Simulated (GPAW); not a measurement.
# hexane-1,6-dithiol between two Ag chains: converging a transmission

Wanted: a convergence study of zero-bias transport through hexane-1,6-dithiol between two Ag chains, with run times.

Method: GPAW LCAO, PAW setups; Landauer transmission from Green's functions with principal layers (ASE), zero bias, in GPAW 26.7.0.

### 1. Starting point

The cell holds 32 atoms: 12 Ag, 2 S, 12 H and 6 C. Cell: a = 12.482 Å, b = 10.338 Å, c = 42.262 Å, α = 90.0°, β = 90.0°, γ = 90.0°. Regions: left lead, 6 atoms (6 Ag); channel, 20 atoms (2 S, 12 H and 6 C); right lead, 6 atoms (6 Ag). Vacuum lies along a and b. The structure is stacked along c, and the current runs across the ab planes.

### 2. The reference run

All settings start at ordinary values; they are then varied in turn, with meshes following the cell where its length changes.

run.py reads:

```python
import json
import numpy as np
from ase import Atoms
from ase.transport.calculators import TransportCalculator
from gpaw import GPAW, FermiDirac
from gpaw.lcao.tools import get_lcao_hamiltonian
from scipy.linalg import eigh

# The junction with lead layers at both ends, along the third cell vector
device = Atoms(
    ['Ag', 'Ag', 'Ag', 'Ag', 'Ag', 'Ag', 'S', 'H', 'C', 'H', 'H', 'C', 'H', 'H', 'C', 'H', 'H', 'C', 'H', 'H', 'C', 'H', 'H', 'C', 'H', 'S', 'Ag', 'Ag', 'Ag', 'Ag', 'Ag', 'Ag'],
    positions=[
        [6.24094, 5.16901, 1.33000],
        [6.24094, 5.16901, 3.99000],
        [6.24094, 5.16901, 6.65000],
        [6.24094, 5.16901, 9.31000],
        [6.24094, 5.16901, 11.97000],
        [6.24094, 5.16901, 14.63000],
        [7.47113, 5.09213, 16.73578],
        [6.33224, 6.58729, 18.22548],
        [6.68979, 5.55586, 18.30717],
        [5.82190, 4.90811, 18.46698],
        [8.55348, 6.06410, 19.28198],
        [7.68278, 5.41968, 19.45769],
        [8.04715, 4.38647, 19.52082],
        [6.66687, 6.83702, 20.73472],
        [7.03385, 5.80486, 20.78982],
        [6.16469, 5.16174, 20.97430],
        [8.89146, 6.31885, 21.76537],
        [8.02326, 5.67428, 21.94932],
        [8.39179, 4.64263, 22.00346],
        [7.00368, 7.08802, 23.21903],
        [7.37389, 6.05690, 23.28194],
        [6.50704, 5.40772, 23.45890],
        [9.23187, 6.58192, 24.26861],
        [8.36969, 5.92738, 24.43131],
        [8.73503, 4.89866, 24.51222],
        [7.59261, 6.38738, 26.00654],
        [6.24094, 5.16901, 27.63201],
        [6.24094, 5.16901, 30.29201],
        [6.24094, 5.16901, 32.95201],
        [6.24094, 5.16901, 35.61201],
        [6.24094, 5.16901, 38.27201],
        [6.24094, 5.16901, 40.93201]],
    cell=[[12.48187, 0.0, 0.0], [0.0, 10.33802, 0.0], [0.0, 0.0, 42.26201]],
    pbc=True)

# One principal layer of the lead: the first 4 atoms of the device
lead = Atoms(
    ['Ag', 'Ag', 'Ag', 'Ag'],
    positions=[
        [6.24094, 5.16901, 1.33000],
        [6.24094, 5.16901, 3.99000],
        [6.24094, 5.16901, 6.65000],
        [6.24094, 5.16901, 9.31000]],
    cell=[[12.48187, 0.0, 0.0], [0.0, 10.33802, 0.0], [0.0, 0.0, 10.64]],
    pbc=True)

settings = dict(mode='lcao', basis='dzp', xc='LDA', h=0.2,
                occupations=FermiDirac(0.1), maxiter=250,
                mixer=dict(beta=0.1, nmaxold=8, weight=100.0),
                convergence=dict(density=0.0001))
energies = np.arange(-3, 3 + 1e-9, 0.075)
eta = 0.0001
n1, n2 = 1, 1
# k and -k transmit alike, so half of the mesh across the current serves
mesh = [(i, j) for i in range(n1) for j in range(n2) if (i, j) <= (-i % n1, -j % n2)]
weights = np.array([1 if (i, j) == (-i % n1, -j % n2) else 2 for i, j in mesh]) / (n1 * n2)

# [... helper functions left out ...]
fermi_lead = ground_state(lead, (1, 1, 11), 'lead.txt')
fermi_device = ground_state(device, (1, 1, 2), 'device.txt')
# [... loop over the mesh left out, but for ...]
        # Shift the lead onto the potential of the device's first layer
        shift = ((H[:, 0, 0] - H0[:, 0, 0]) / S0[0, 0]).real.mean()
# [...]
kT = 8.617333e-5 * 300
bias = [0.1, 0.2, 0.5, 1.0, 1.5, 2.0]
# [... integrals and printing left out ...]
```

Launch:

```
$ OMP_NUM_THREADS=1 OPENBLAS_NUM_THREADS=2 python run.py
```

Log:

```text
basis functions: device 488, principal layer 108
Fermi level: lead -4.5497 eV, device -4.4801 eV; lead shifted by 0.0053 eV
largest coupling past the next layer 3.39e-05 eV, largest misfit of the first layer 0.130 eV
  E-E_F (eV)   T (one spin)  channels
    -3.000    5.3818e-01    3.0000
    -2.925    6.1940e-01    3.0000
    -2.850    3.2651e-01    3.0000
    -2.775    1.7916e-01    3.0000
    -2.700    1.9768e-02    3.0000
    -2.625    3.2424e-02    3.0000
    -2.550    1.3538e-01    3.0000
    -2.475    3.3896e-01    3.0000
    -2.400    9.1828e-01    3.0000
    -2.325    6.7311e-01    5.0000
    -2.250    2.6037e-01    5.0000
    -2.175    1.4493e-01    5.0000
    -2.100    3.6145e-01    3.0000
    -2.025    6.2087e-02    3.0000
    -1.950    3.8982e-02    3.0000
    -1.875    2.4848e-02    3.0000
[...]
2.475    1.0881e-05    1.0000
     2.550    7.6290e-06    1.0000
     2.625    4.8626e-06    1.0000
     2.700    2.6324e-06    1.0000
     2.775    1.0151e-06    1.0000
     2.850    1.2364e-07    1.0000
     2.925    1.2638e-07    1.0000
     3.000    1.2891e-06    1.0000
conductance at 300 K: 0.0098722 G0 a cell; thermopower 91.95 uV/K
current from the zero-bias T(E) at 0.1 V: 0.082402 uA
current from the zero-bias T(E) at 0.2 V: 0.209 uA
current from the zero-bias T(E) at 0.5 V: 1.6362 uA
current from the zero-bias T(E) at 1.0 V: 2.3451 uA
current from the zero-bias T(E) at 1.5 V: 2.5504 uA
current from the zero-bias T(E) at 2.0 V: 2.8883 uA
```

Wall time 3.7 min (2 threads of Intel Xeon Platinum 8175M at 2.50GHz (Skylake/Cascade Lake), shared host); peak memory 2.2 GiB.

Numbers from this step:

```
conductance                                             : 0.009872 G₀
thermopower                                             : 91.95 μV/K
largest coupling past the next principal layer          : 3.39e-5 eV
largest misfit of the first principal layer             : 0.1303 eV
shift that aligns the lead                              : 0.005331 eV
basis functions of the junction                         : 488
basis functions of a principal layer                    : 108
transmission at the Fermi level (one spin)              : 0.008119
open channels of the lead at the Fermi level (one spin) : 1
```

One spin. Table of transmission, zone mean by energy, zero at the Fermi level:

| energy (eV) | transmission, zone mean |
| --- | --- |
| -3.00 | 0.538 |
| -2.92 | 0.619 |
| -2.77 | 0.179 |
| -2.55 | 0.135 |
| -2.40 | 0.918 |
| -2.17 | 0.145 |
| -2.10 | 0.361 |
| -1.95 | 0.0390 |
| -1.73 | 0.00865 |
| -1.57 | 6.4e-5 |
| -1.35 | 0 |
| -1.12 | 0 |
| -0.90 | 0.0203 |
| -0.75 | 0.0210 |
| -0.53 | 0.00483 |
| -0.30 | 0.0323 |
| -0.23 | 0.357 |
| -0.07 | 0.0176 |
| 0.00 | 0.00812 |
| 0.07 | 0.00465 |
| 0.30 | 0.00146 |
| 0.53 | 6.8e-4 |
| 0.75 | 3.9e-4 |
| 0.90 | 2.9e-4 |
| 1.12 | 1.9e-4 |
| 1.35 | 1.3e-4 |
| 1.57 | 9.2e-5 |
| 1.73 | 7.1e-5 |
| 1.95 | 4.7e-5 |
| 2.17 | 2.8e-5 |
| 2.40 | 1.5e-5 |
| 2.55 | 7.6e-6 |
| 2.77 | 1.0e-6 |
| 3.00 | 1.3e-6 |

Crossings of the lead's bands, unfolded to its shortest repeat. Table of open channels, zone mean by energy, zero at the Fermi level:

energy (eV), open channels, zone mean and a bar:
```
    -3.00       3.00 ##################
    -2.85       3.00 ##################
    -2.70       3.00 ##################
    -2.55       3.00 ##################
    -2.33       5.00 ##############################
    -2.17       5.00 ##############################
    -2.02       3.00 ##################
    -1.88       3.00 ##################
    -1.73       3.00 ##################
    -1.57       1.00 ######
    -1.35       0.00 
    -1.20       0.00 
    -1.05       0.00 
    -0.90       1.00 ######
    -0.75       1.00 ######
    -0.60       1.00 ######
    -0.38       1.00 ######
    -0.23       1.00 ######
    -0.07       1.00 ######
     0.00       1.00 ######
     0.07       1.00 ######
     0.23       1.00 ######
     0.38       1.00 ######
     0.60       1.00 ######
     0.75       1.00 ######
     0.90       1.00 ######
     1.05       1.00 ######
     1.20       1.00 ######
     1.35       1.00 ######
     1.57       1.00 ######
     1.73       1.00 ######
     1.88       1.00 ######
     2.02       1.00 ######
     2.17       1.00 ######
     2.33       1.00 ######
     2.55       1.00 ######
     2.70       1.00 ######
     2.85       1.00 ######
     3.00       1.00 ######
```

Not self-consistent under bias; the bias window is split evenly. The current through one cell, from the zero-bias transmission by bias:

| bias (V) | current through one cell, from the zero-bias transmission (μA) |
| --- | --- |
| 0.100 | 0.0824 |
| 0.200 | 0.209 |
| 0.500 | 1.64 |
| 1.000 | 2.35 |
| 1.500 | 2.55 |
| 2.000 | 2.89 |

Couplings past the next layer reach 3.4e-5 eV, small enough to drop; the matrix elements of the cell's first layer differ from the bulk lead's by up to 0.13 eV. That layer keeps its own values in the calculation, and only beyond it is the lead taken as perfect. The Fermi levels of lead and junction count from different zeros of potential, one for each periodic cell; with both set to zero, the small remaining shift is what aligns them. By hand: G = 0.009872 × 77.48 μS = 0.765 μS, a resistance of 1307 kΩ; at 0.1 V a linear junction would pass 0.0765 μA, and the integral over the bias window gives 0.0824 μA. Mott's formula, S = -(π²/3)(k_B²T/e) d ln T/dE, has the prefactor 7.33 μV/K·eV at 300 K; T = 0.01759 at -0.075 eV and 0.004646 at 0.075 eV give a slope of -8.88 per eV and S = 65.0 μV/K, beside 91.9 μV/K from the thermal integral, which interpolates the same grid.

### 3. Varying the energy step: de = 0.2

The thermal integrals interpolate T(E), so the step must resolve what lies within a few kT of the Fermi level.

Edit run.py of step 2 so:

```diff
@@ -62,3 +62,3 @@
                 convergence=dict(density=0.0001))
-energies = np.arange(-3, 3 + 1e-9, 0.075)
+energies = np.arange(-3, 3 + 1e-9, 0.2)
 eta = 0.0001
```

Log:

```text
basis functions: device 488, principal layer 108
Fermi level: lead -4.5497 eV, device -4.4801 eV; lead shifted by 0.0053 eV
largest coupling past the next layer 3.39e-05 eV, largest misfit of the first layer 0.130 eV
  E-E_F (eV)   T (one spin)  [channel counts left out]
    -3.000    5.3818e-01
    -2.800    2.3318e-01
    -2.600    5.9887e-02
    -2.400    9.1828e-01
    -2.200    1.6781e-01
    -2.000    5.3076e-02
    -1.800    1.5775e-02
    -1.600    1.1183e-04
    -1.400   -5.6554e-15
    -1.200    1.1095e-15
    -1.000    2.0236e-03
    -0.800    2.7506e-02
    -0.600    6.4727e-03
    -0.400    7.5218e-03
    -0.200    3.1423e-01
     0.000    8.1187e-03
[...]
1.600    8.7900e-05
     1.800    6.1967e-05
     2.000    4.2120e-05
     2.200    2.6640e-05
     2.400    1.4588e-05
     2.600    5.7281e-06
     2.800    6.3040e-07
     3.000    1.2891e-06
conductance at 300 K: 0.012844 G0 a cell; thermopower 126.7 uV/K
current from the zero-bias T(E) at 0.1 V: 0.11287 uA
current from the zero-bias T(E) at 0.2 V: 0.31254 uA
current from the zero-bias T(E) at 0.5 V: 2.0126 uA
current from the zero-bias T(E) at 1.0 V: 2.7284 uA
current from the zero-bias T(E) at 1.5 V: 2.9362 uA
current from the zero-bias T(E) at 2.0 V: 3.1703 uA
```

Wall time 3.4 min (2 threads); peak memory 2.2 GiB.

Numbers from this step:

- conductance: 0.01284 G₀

One spin. The transmission, zone mean by energy, zero at the Fermi level:

| energy (eV) | transmission, zone mean |
| --- | --- |
| -3.00 | 0.538 |
| -2.80 | 0.233 |
| -2.60 | 0.0599 |
| -2.40 | 0.918 |
| -2.20 | 0.168 |
| -2.00 | 0.0531 |
| -1.80 | 0.0158 |
| -1.60 | 1.1e-4 |
| -1.40 | 0 |
| -1.20 | 0 |
| -1.00 | 0.00202 |
| -0.80 | 0.0275 |
| -0.60 | 0.00647 |
| -0.40 | 0.00752 |
| -0.20 | 0.314 |
| 0.00 | 0.00812 |
| 0.20 | 0.00229 |
| 0.40 | 0.00101 |
| 0.60 | 5.6e-4 |
| 0.80 | 3.5e-4 |
| 1.00 | 2.4e-4 |
| 1.20 | 1.7e-4 |
| 1.40 | 1.2e-4 |
| 1.60 | 8.8e-5 |
| 1.80 | 6.2e-5 |
| 2.00 | 4.2e-5 |
| 2.20 | 2.7e-5 |
| 2.40 | 1.5e-5 |
| 2.60 | 5.7e-6 |
| 2.80 | 6.3e-7 |
| 3.00 | 1.3e-6 |

Not self-consistent under bias; the bias window is split evenly. Table of current through one cell, from the zero-bias transmission by bias:

| bias (V) | current through one cell, from the zero-bias transmission (μA) |
| --- | --- |
| 0.100 | 0.113 |
| 0.200 | 0.313 |
| 0.500 | 2.01 |
| 1.000 | 2.73 |
| 1.500 | 2.94 |
| 2.000 | 3.17 |

The conductance, 0.0128 G₀, lies 30 % above that of the base run.

### 4. Varying the energy step: de = 0.1

Edit run.py of step 3 so:

```diff
@@ -62,3 +62,3 @@
                 convergence=dict(density=0.0001))
-energies = np.arange(-3, 3 + 1e-9, 0.2)
+energies = np.arange(-3, 3 + 1e-9, 0.1)
 eta = 0.0001
```

Log:

```text
basis functions: device 488, principal layer 108
Fermi level: lead -4.5497 eV, device -4.4801 eV; lead shifted by 0.0053 eV
largest coupling past the next layer 3.39e-05 eV, largest misfit of the first layer 0.130 eV
  E-E_F (eV)   T (one spin)  channels
    -3.000    5.3818e-01    3.0000
    -2.900    4.1182e-01    3.0000
    -2.800    2.3318e-01    3.0000
    -2.700    1.9768e-02    3.0000
    -2.600    5.9887e-02    3.0000
    -2.500    2.5723e-01    3.0000
    -2.400    9.1828e-01    3.0000
    -2.300    4.7781e-01    5.0000
    -2.200    1.6781e-01    5.0000
    -2.100    3.6145e-01    3.0000
    -2.000    5.3076e-02    3.0000
    -1.900    2.8822e-02    3.0000
    -1.800    1.5775e-02    3.0000
    -1.700    6.4057e-03    3.0000
    -1.600    1.1183e-04    1.0000
    -1.500    7.7486e-06    1.0000
[...]
2.300    2.0217e-05    1.0000
     2.400    1.4588e-05    1.0000
     2.500    9.7453e-06    1.0000
     2.600    5.7281e-06    1.0000
     2.700    2.6324e-06    1.0000
     2.800    6.3040e-07    1.0000
     2.900    1.2445e-08    1.0000
     3.000    1.2891e-06    1.0000
conductance at 300 K: 0.01018 G0 a cell; thermopower 98.09 uV/K
current from the zero-bias T(E) at 0.1 V: 0.085665 uA
current from the zero-bias T(E) at 0.2 V: 0.22363 uA
current from the zero-bias T(E) at 0.5 V: 1.6499 uA
current from the zero-bias T(E) at 1.0 V: 2.2372 uA
current from the zero-bias T(E) at 1.5 V: 2.4425 uA
current from the zero-bias T(E) at 2.0 V: 2.7684 uA
```

Run time: 3.6 min. Hardware: 2 threads; peak memory 2.2 GiB.

Numbers from this step:

| Quantity | Value |
| --- | --- |
| conductance | 0.01018 G₀ |

One spin. Table of transmission, zone mean by energy, zero at the Fermi level:

| energy (eV) | transmission, zone mean |
| --- | --- |
| -3.00 | 0.538 |
| -2.70 | 0.0198 |
| -2.40 | 0.918 |
| -2.10 | 0.361 |
| -1.90 | 0.0288 |
| -1.60 | 1.1e-4 |
| -1.30 | 0 |
| -1.00 | 0.00202 |
| -0.70 | 0.0142 |
| -0.40 | 0.00752 |
| -0.20 | 0.314 |
| -0.10 | 0.0249 |
| 0.00 | 0.00812 |
| 0.10 | 0.00396 |
| 0.40 | 0.00101 |
| 0.70 | 4.4e-4 |
| 1.00 | 2.4e-4 |
| 1.30 | 1.4e-4 |
| 1.60 | 8.8e-5 |
| 1.90 | 5.1e-5 |
| 2.10 | 3.4e-5 |
| 2.40 | 1.5e-5 |
| 2.70 | 2.6e-6 |
| 3.00 | 1.3e-6 |

Crossings of the lead's bands, unfolded to its shortest repeat. Table of open channels, zone mean by energy, zero at the Fermi level:

| energy (eV) | open channels, zone mean |
| --- | --- |
| -3.00 | 3 |
| -2.80 | 3 |
| -2.60 | 3 |
| -2.40 | 3 |
| -2.20 | 5 |
| -2.00 | 3 |
| -1.80 | 3 |
| -1.60 | 1 |
| -1.30 | 0 |
| -1.10 | 0 |
| -0.90 | 1 |
| -0.70 | 1 |
| -0.50 | 1 |
| -0.30 | 1 |
| -0.10 | 1 |
| 0.00 | 1 |
| 0.10 | 1 |
| 0.30 | 1 |
| 0.50 | 1 |
| 0.70 | 1 |
| 0.90 | 1 |
| 1.10 | 1 |
| 1.30 | 1 |
| 1.60 | 1 |
| 1.80 | 1 |
| 2.00 | 1 |
| 2.20 | 1 |
| 2.40 | 1 |
| 2.60 | 1 |
| 2.80 | 1 |
| 3.00 | 1 |

Not self-consistent under bias; the bias window is split evenly. The current through one cell, from the zero-bias transmission by bias:

| bias (V) | current through one cell, from the zero-bias transmission (μA) |
| --- | --- |
| 0.100 | 0.0857 |
| 0.200 | 0.224 |
| 0.500 | 1.65 |
| 1.000 | 2.24 |
| 1.500 | 2.44 |
| 2.000 | 2.77 |

The conductance, 0.0102 G₀, lies 3.1 % above that of the base run.

### 5. Varying the energy step: de = 0.025

Edit run.py of step 4 so:

```diff
@@ -62,3 +62,3 @@
                 convergence=dict(density=0.0001))
-energies = np.arange(-3, 3 + 1e-9, 0.1)
+energies = np.arange(-3, 3 + 1e-9, 0.025)
 eta = 0.0001
```

Log:

```text
basis functions: device 488, principal layer 108
Fermi level: lead -4.5497 eV, device -4.4801 eV; lead shifted by 0.0053 eV
largest coupling past the next layer 3.39e-05 eV, largest misfit of the first layer 0.130 eV
  E-E_F (eV)   T (one spin)  [channel counts left out]
    -3.000    5.3818e-01
    -2.975    5.1156e-01
    -2.950    4.8781e-01
[...]
2.975    7.4974e-07
     3.000    1.2891e-06
conductance at 300 K: 0.0096092 G0 a cell; thermopower 88.64 uV/K
current from the zero-bias T(E) at 0.1 V: 0.079809 uA
current from the zero-bias T(E) at 0.2 V: 0.19963 uA
current from the zero-bias T(E) at 0.5 V: 1.6389 uA
current from the zero-bias T(E) at 1.0 V: 2.3262 uA
current from the zero-bias T(E) at 1.5 V: 2.5314 uA
current from the zero-bias T(E) at 2.0 V: 2.893 uA
```

Wall time 4.3 min (2 threads); peak memory 2.2 GiB.

The conductance, 0.00961 G₀, lies 2.7 % below that of the base run.

### 6. Energy step: de = 0.0125

Edit run.py of step 5 so:

```diff
@@ -62,3 +62,3 @@
                 convergence=dict(density=0.0001))
-energies = np.arange(-3, 3 + 1e-9, 0.025)
+energies = np.arange(-3, 3 + 1e-9, 0.0125)
 eta = 0.0001
```

Log:

```text
basis functions: device 488, principal layer 108
Fermi level: lead -4.5497 eV, device -4.4801 eV; lead shifted by 0.0053 eV
largest coupling past the next layer 3.39e-05 eV, largest misfit of the first layer 0.130 eV
  E-E_F (eV)   T (one spin)  [channel counts left out]
    -3.000    5.3818e-01
    -2.987    5.2480e-01
    -2.975    5.1156e-01
[...]
2.988    9.9857e-07
     3.000    1.2891e-06
conductance at 300 K: 0.0096427 G0 a cell; thermopower 91.31 uV/K
current from the zero-bias T(E) at 0.1 V: 0.080345 uA
current from the zero-bias T(E) at 0.2 V: 0.20393 uA
current from the zero-bias T(E) at 0.5 V: 1.772 uA
current from the zero-bias T(E) at 1.0 V: 2.4777 uA
current from the zero-bias T(E) at 1.5 V: 2.6829 uA
current from the zero-bias T(E) at 2.0 V: 3.0466 uA
```

It took 5.8 min on 2 threads; peak memory 2.2 GiB.

One spin. Transmission, zone mean against energy, zero at the Fermi level:

| energy (eV) | transmission, zone mean |
| --- | --- |
| -3.000 | 0.538 |
| -2.925 | 0.619 |
| -2.800 | 0.233 |
| -2.600 | 0.0599 |
| -2.400 | 0.918 |
| -2.362 | 0.903 |
| -2.200 | 0.168 |
| -2.100 | 0.361 |
| -2.000 | 0.0531 |
| -1.800 | 0.0158 |
| -1.600 | 1.1e-4 |
| -1.400 | 0 |
| -1.200 | 0 |
| -1.000 | 0.00202 |
| -0.800 | 0.0275 |
| -0.600 | 0.00647 |
| -0.400 | 0.00752 |
| -0.200 | 0.314 |
| 0.000 | 0.00812 |
| 0.200 | 0.00229 |
| 0.400 | 0.00101 |
| 0.600 | 5.6e-4 |
| 0.800 | 3.5e-4 |
| 1.000 | 2.4e-4 |
| 1.200 | 1.7e-4 |
| 1.400 | 1.2e-4 |
| 1.600 | 8.8e-5 |
| 1.800 | 6.2e-5 |
| 2.000 | 4.2e-5 |
| 2.200 | 2.7e-5 |
| 2.400 | 1.5e-5 |
| 2.600 | 5.7e-6 |
| 2.800 | 6.3e-7 |
| 3.000 | 1.3e-6 |

The conductance, 0.00964 G₀, lies 2.3 % below that of the base run.

### 7. Convergence in the energy step

The runs and the base run on one axis.

This step: convergence of the conductance (GPAW 26.7.0).

Conductance against energy step:

| energy step (eV) | conductance (G₀) |
| --- | --- |
| 0.0125 | 0.00964 |
| 0.0250 | 0.00961 |
| 0.0750 | 0.00987 |
| 0.1000 | 0.0102 |
| 0.2000 | 0.0128 |

(Continued in part 2 of 4.)

[Logs are printed without paths, hosts, clocks, repeated set-up lines and the standing remarks that a program may print on its own settings, such as how far it seeks lower states.]

[Hosts, paths, dates, database ids (printed as entryN), source tags and the programs' standing remarks are cut or masked in the printed files.]
